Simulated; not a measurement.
# Simulated STM of Ru(0001)-c(4x2)-C, fcc site, part 3 of 3

What would an STM show on Ru(0001)-c(4x2)-C, fcc site at several biases?

Plane-wave DFT, PBE, built-in PAW (the session's first sound run).

So far, work function, upper face (eV): step 2 (relaxing the slab) 5.43; step 3 (band densities for the images) 5.43.

## (4) A changed input

Level of this step: plane-wave DFT, PBE, built-in PAW; Tersoff-Hamann images.

A run with a changed input: it repeats the earlier run that gave the images with kpoints.mp_grid.grid from [12, 14, 1] to [3, 3, 1]; its output block differs too.

File input.yaml:

```yaml
crystal:
  lattice:
    - [5.4, 0.0, 0.0]
    - [0.0, 4.6765371804, 0.0]
    - [0.0, 0.0, 25.0570087587]
  atoms:
    - { symbol: Ru, position: [0.0, 0.33333333, 0.3392264449] }
    - { symbol: Ru, position: [0.25, 0.83333333, 0.3392264449] }
    - { symbol: Ru, position: [0.5, 0.33333333, 0.3392264449] }
    - { symbol: Ru, position: [0.75, 0.83333333, 0.3392264449] }
    - { symbol: Ru, position: [0.0, 0.0, 0.4245678366] }
    - { symbol: Ru, position: [0.25, 0.5, 0.4245678366] }
    - { symbol: Ru, position: [0.5, 0.0, 0.4245678366] }
    - { symbol: Ru, position: [0.75, 0.5, 0.4245678366] }
    - { symbol: Ru, position: [-0.000200103, 0.332584246, 0.5107631647] }
    - { symbol: Ru, position: [0.25, 0.8352860586, 0.5094570713] }
    - { symbol: Ru, position: [0.500200103, 0.332584246, 0.5107631647] }
    - { symbol: Ru, position: [0.75, 0.8310477762, 0.5084490496] }
    - { symbol: Ru, position: [-0.0102390337, -0.0072074414, 0.5973988314] }
    - { symbol: Ru, position: [0.25, 0.50340981, 0.5979530071] }
    - { symbol: Ru, position: [0.5102390337, -0.0072074414, 0.5973988314] }
    - { symbol: Ru, position: [0.75, 0.5082791685, 0.5927393694] }
    - { symbol: C, position: [0.25, 0.1593668819, 0.6400700693] }
kpoints:
  mp_grid: { grid: [3, 3, 1] }
hamiltonian:
  xc: pbe
scf:
  occupations: { method: fermi_dirac, width: 0.05 }
  convergence: { dr2_threshold: 1.0e-09 }
  n_extra_bands: 33
efield:
  axis: 3
  dipole_correction: true
  ramp_position: 0.97
  ramp_width: 0.06
output:
  band_densities: [{ e_range: [-0.7, 0] }, { e_range: [0, 0.7] }]
  write_potential: true
  write_density: true
  volumetric_format: npy
```

Started as:

```bash
> dft run input.yaml --threads 4 --pin off --max-ram 6144MiB --backend cpu --events-out ev --progress --plain --runs-dir out
```

Numbers of over 12 decimals in the logs are rounded to 6 here.

Output:

```text
[...]
Crystal: 17 atoms, lattice volume = 632.772 Å³
Basis set: ecut = 420 eV, 12299 PW (Γ)
Bands: 163, of which v1, the nominal top of the filled ones, is band 130 counted from 1 (129 counted from 0)
Symmetry: 2 space group operations
[...]
k-points: 4 of 9 (time reversal used)
[...]
SCF iter   1: F=—  HF=-94300.554786 eV  |F-HF|=—  |Δ(HF+E_count)|=         —  Δρ=1.06e-2  dr2=3.60e0  ethr=1.77e-3  p=-0.038 e·Å  D=-1.09e-2 V/Å  ΔV_dip=0.27 eV  dr2_dipole=2.09e-2  V_vac-E_F(+/−)=4.94/4.66 eV  ⟨swp⟩=7.2  Hψ=2684  notcnv=0  defer=21
[...]
SCF iter  12: F=-94300.454434 eV  HF=-94300.454434 eV  |F-HF|=1.51e-9  |Δ(HF+E_count)|=   2.21e-9  Δρ=1.21e-7  dr2=1.27e-10  ethr=1.00e-12  p=-0.063 e·Å  D=-1.81e-2 V/Å  ΔV_dip=0.45 eV  dr2_dipole=3.48e-12  V_vac-E_F(+/−)=5.44/4.98 eV  ⟨swp⟩=4.0  Hψ=1305  notcnv=0
SCF 1 converged in 12 iterations: F = -94300.454434 eV  dr2 = 1.27e-10
[...]
WARN: The output density's exchange-correlation potential varies sharply where the density is thin. Do not read a vacuum level from v_tot or v_xc, or from such a field of the output density. On a cell that repeats whose density bears no net charge and no dipole along the vacuum's axis use v_es (v_loc + v_h of the components); under efield.dipole_correction with no amplitude use v_es + v_field, which holds any externa [...]
SCF converged after 12 iterations
Free energy (F): -94300.454434 eV
[...]
Internal energy: -94300.316439 eV  (E = F + TS)
E sigma→0 (E₀):  -94300.385436 eV
Entropy (-TS):   -0.137995 eV (-8.117 meV/atom)
Fermi energy:    4.875613 eV
Dipole field:    D = -0.018125 V/Å  (p = -0.063381 e·Å, saw-weighted, corrected)
Work function:   Φ+ = 5.4366 eV   Φ− = 4.9824 eV
[...]
--- Band table (eV) ---
  k-point 0: bands = [... 126 lower, 4.7657, 4.8465, 4.9563, 4.9676, 5.0773, 5.0865, 5.3336, 5.4292, ... 29 higher]
  k-point 1: bands = [... 126 lower, 4.7864, 4.8416, 5.0369, 5.1089, 5.1784, 5.2261, 5.3554, 5.3690, ... 29 higher]
  k-point 2: bands = [... 126 lower, 4.1963, 4.3010, 4.4118, 4.4868, 4.7296, 4.8160, 5.0664, 5.1908, ... 29 higher]
  k-point 3: bands = [... 126 lower, 4.4108, 4.4726, 4.5616, 4.7362, 4.8247, 4.9560, 5.0586, 5.0952, ... 29 higher]
--- Band densities, each state counted as filled ---
  window                                       electrons  max residual (eV)  cut levels
  e_range: [-0.7, 0]                           12.888889             2.7e-6           0
  e_range: [0, 0.7]                            14.888889             7.5e-5           0
```

Wall time 28 s (4 threads of Intel Xeon Platinum 8259CL at 2.50GHz (Skylake/Cascade Lake), shared host); peak memory 2 GiB; 91 s of CPU time.

```tsv
quantity	this run	earlier run	difference
work function, upper face (eV)	5.437	5.428	0.0082
work function, lower face (eV)	4.982	5.055	-0.072
dipole along the normal (e·Å)	-0.06338	-0.05214	-0.011
decay constant at -0.7 V (Å⁻¹)	1.340	1.357	-0.017
corrugation at -0.7 V, setpoint from 3 Å (Å)	0.2703	0.2257	0.045
decay constant at +0.7 V (Å⁻¹)	1.276	1.264	0.011
corrugation at +0.7 V, setpoint from 3 Å (Å)	0.4547	0.4290	0.026
```

What moves beyond 0.01 in its unit (for the dipole 0.5 % and 5e-5 e·Å, for corrugations under 0.1 Å a tenth of their size): dipole along the normal (-0.0112 e·Å), work function, lower face (-0.0723 eV), corrugation at -0.7 V, setpoint from 3 Å (+0.0445 Å), corrugation at +0.7 V, setpoint from 3 Å (+0.0257 Å) and decay constant at -0.7 V (-0.0169 Å⁻¹), among others.

The change shows in the results, which are not taken further.

## (5) Varying the input: hamiltonian.xc = "pbesol"

This step: plane-wave DFT, PBE, built-in PAW; Tersoff-Hamann images, but for the change named below.

Another changed input: it repeats the earlier run that gave the images with hamiltonian.xc from pbe to pbesol; its output block differs too.

Changes to input.yaml since step 4:

```diff
@@ -24,5 +24,5 @@
 kpoints:
-  mp_grid: { grid: [3, 3, 1] }
+  mp_grid: { grid: [12, 14, 1] }
 hamiltonian:
-  xc: pbe
+  xc: pbesol
 scf:
```

Output:

```text
[...]
Crystal: 17 atoms, lattice volume = 632.772 Å³
Basis set: ecut = 420 eV, 12299 PW (Γ)
Bands: 163, of which v1, the nominal top of the filled ones, is band 130 counted from 1 (129 counted from 0)
Symmetry: 2 space group operations
[...]
k-points: 56 of 168 (time reversal used)
[...]
SCF iter   1: F=—  HF=-93300.309623 eV  |F-HF|=—  |Δ(HF+E_count)|=         —  Δρ=1.06e-2  dr2=2.63e0  ethr=1.77e-3  p=-0.038 e·Å  D=-1.09e-2 V/Å  ΔV_dip=0.27 eV  dr2_dipole=1.21e-1  V_vac-E_F(+/−)=5.04/4.77 eV  ⟨swp⟩=8.0  Hψ=39326  notcnv=0  defer=345
[...]
SCF iter  12: F=-93300.190574 eV  HF=-93300.190574 eV  |F-HF|=1.03e-9  |Δ(HF+E_count)|=   4.07e-9  Δρ=1.70e-7  dr2=4.16e-10  ethr=1.00e-12  p=-0.049 e·Å  D=-1.40e-2 V/Å  ΔV_dip=0.35 eV  dr2_dipole=2.59e-13  V_vac-E_F(+/−)=5.54/5.19 eV  ⟨swp⟩=3.6  Hψ=20817  notcnv=0
SCF 1 converged in 12 iterations: F = -93300.190574 eV  dr2 = 4.16e-10
[...]
SCF converged after 12 iterations
Free energy (F): -93300.190574 eV
[...]
Internal energy: -93300.031232 eV  (E = F + TS)
E sigma→0 (E₀):  -93300.110903 eV
Entropy (-TS):   -0.159342 eV (-9.373 meV/atom)
Fermi energy:    4.716769 eV
Dipole field:    D = -0.014039 V/Å  (p = -0.049095 e·Å, saw-weighted, corrected)
Work function:   Φ+ = 5.5415 eV   Φ− = 5.1898 eV
[...]
--- Band table (eV; the first three rows and the last of 56) ---
  k-point 0: bands = [... 126 lower, 4.6383, 4.7254, 4.8295, 4.8468, 4.9509, 4.9583, 5.2080, 5.3198, ... 29 higher]
  k-point 1: bands = [... 126 lower, 4.6711, 4.7660, 4.8084, 4.8376, 4.9545, 4.9778, 5.0740, 5.3091, ... 29 higher]
  k-point 2: bands = [... 126 lower, 4.5839, 4.7241, 4.7893, 4.9240, 4.9531, 5.0646, 5.0748, 5.3153, ... 29 higher]
  k-point 55: bands = [... 126 lower, 4.3781, 4.3792, 4.4719, 4.5270, 4.6756, 4.7524, 5.0542, 5.0589, ... 29 higher]
--- Band densities, each state counted as filled ---
  window                                       electrons  max residual (eV)  cut levels
  e_range: [-0.7, 0]                           12.571429             3.0e-6           0
  e_range: [0, 0.7]                            14.035714             5.0e-4           0
```

Elapsed: 5 min, on 4 threads; peak memory 4.7 GiB; 19 min of CPU time.

Numbers from this step:

* energy at zero smearing: -93300.1109 eV
* work function, upper face: 5.542 eV
* work function, lower face: 5.190 eV
* dipole along the normal: -0.04909 e·Å
* decay constant at -0.7 V: 1.373 Å⁻¹
* decay constant at +0.7 V: 1.281 Å⁻¹
* step between the vacuum levels: 0.3518 eV

Tip height over the top atom over a1 and a2. Constant current at the density 1.902e-05 e/Å^3, sample bias -0.7 V.

Ten even steps from '_' (2.90 Å) to '@' (3.13 Å):
```
++++++++++++++++++++++++**************++
====----::::::----====++++++******++++++
==--::..........::--====++++++++++++++==
--::..__________..::----====++++++====--
::....__________....::::----======----::
......................::::::------::::::
........::::::..............::::::......
....::::------::::....______......______
..::--==++++++==--::..__________________
..--==++******++==--..__________________
::==++##%%%%%%##++==::..______________..
==++##%%@@@@@@%%##++==::..............::
++**##%%@@@@@@%%##**++==--::::::::::--==
++**%%%%@@@@@@%%%%**++++====------====++
****##%%%%%%%%%%##****++++++++++++++++++
******##########********++++++++++++++**
```
Columns: a1 from 0 to 0.95; rows upwards: a2 from 0 to 0.938.

Tip height over the top atom over a1 and a2. Constant current at the density 2.198e-05 e/Å^3, sample bias +0.7 V.

Ten even steps from '0' (2.83 Å) to '9' (3.25 Å):
```
45667776654432222234
34455555443332222233
33333333333222222222
22222222222222222222
11112221111112222211
11122222111111222111
11223332211111111111
12334443321111111111
12345554321100111001
23566766532100000001
34678887643100000001
45789998754210000012
56799999765321000123
56899999865421101124
56889998865432111234
56788888765432212234
```
Columns: a1 from 0 to 0.95; rows upwards: a2 from 0 to 0.938.

```tsv
quantity	this run	earlier run	difference
work function, upper face (eV)	5.542	5.428	0.11
work function, lower face (eV)	5.190	5.055	0.13
dipole along the normal (e·Å)	-0.04909	-0.05214	0.0030
decay constant at -0.7 V (Å⁻¹)	1.373	1.357	0.015
corrugation at -0.7 V, setpoint from 3 Å (Å)	0.2272	0.2257	0.0015
decay constant at +0.7 V (Å⁻¹)	1.281	1.264	0.016
corrugation at +0.7 V, setpoint from 3 Å (Å)	0.4270	0.4290	-0.0020
```

What moves beyond 0.01 in its unit (for the dipole 0.5 % and 5e-5 e·Å, for corrugations under 0.1 Å a tenth of their size): work function, lower face (+0.135 eV), dipole along the normal (+0.00304 e·Å), work function, upper face (+0.113 eV), decay constant at +0.7 V (+0.0164 Å⁻¹) and decay constant at -0.7 V (+0.0153 Å⁻¹).

## (6) What came out

| Property | Result |
| --- | --- |
| work function | 5.43 eV |
| filled states, sample bias -0.2 V, setpoint the mean density at 3 Å | corrugation 0.32 Å, highest over C |
| filled states, sample bias -0.2 V, setpoint the mean density at 4.5 Å | corrugation 0.14 Å, highest over C |
| filled states, sample bias -0.7 V, setpoint the mean density at 3 Å | corrugation 0.23 Å, highest over C |
| filled states, sample bias -0.7 V, setpoint the mean density at 4.5 Å | corrugation 0.12 Å, highest 1.4 Å off the nearest upper atom (Ru) |
| filled states, sample bias -1.5 V, setpoint the mean density at 3 Å | corrugation 0.31 Å, highest over C |
| filled states, sample bias -1.5 V, setpoint the mean density at 4.5 Å | corrugation 0.13 Å, highest over C |
| empty states, sample bias +0.2 V, setpoint the mean density at 3 Å | corrugation 0.36 Å, highest over C |
| empty states, sample bias +0.2 V, setpoint the mean density at 4.5 Å | corrugation 0.18 Å, highest over C |
| empty states, sample bias +0.7 V, setpoint the mean density at 3 Å | corrugation 0.43 Å, highest over C |
| empty states, sample bias +0.7 V, setpoint the mean density at 4.5 Å | corrugation 0.23 Å, highest over C |
| empty states, sample bias +1.5 V, setpoint the mean density at 3 Å | corrugation 0.57 Å, highest over C |
| empty states, sample bias +1.5 V, setpoint the mean density at 4.5 Å | corrugation 0.35 Å, highest over C |

In words: The bright spots lie over C or, by bias and height, over a site between the upper atoms in the filled states and over C in the empty states, with corrugations from 0.12 to 0.57 Å. Between 3 and 5 Å the density falls as exp(−2κz) with κ from 1.23 to 1.37 Å⁻¹, so the current drops by a factor of 12 to 16 per ångström. The Tersoff-Hamann model takes an s-wave tip and leaves out forces between tip and sample. The in-plane cell was held at the value typed in, not relaxed. Spin-orbit coupling is left out, which matters for the bands of elements this heavy.

[Logs are printed without paths, hosts, clocks, repeated set-up lines and the standing remarks that a program may print on its own settings, such as how far it seeks lower states.]

[Hosts, paths, dates, database ids (printed as entryN), source tags and the programs' standing remarks are cut or masked in the printed files.]
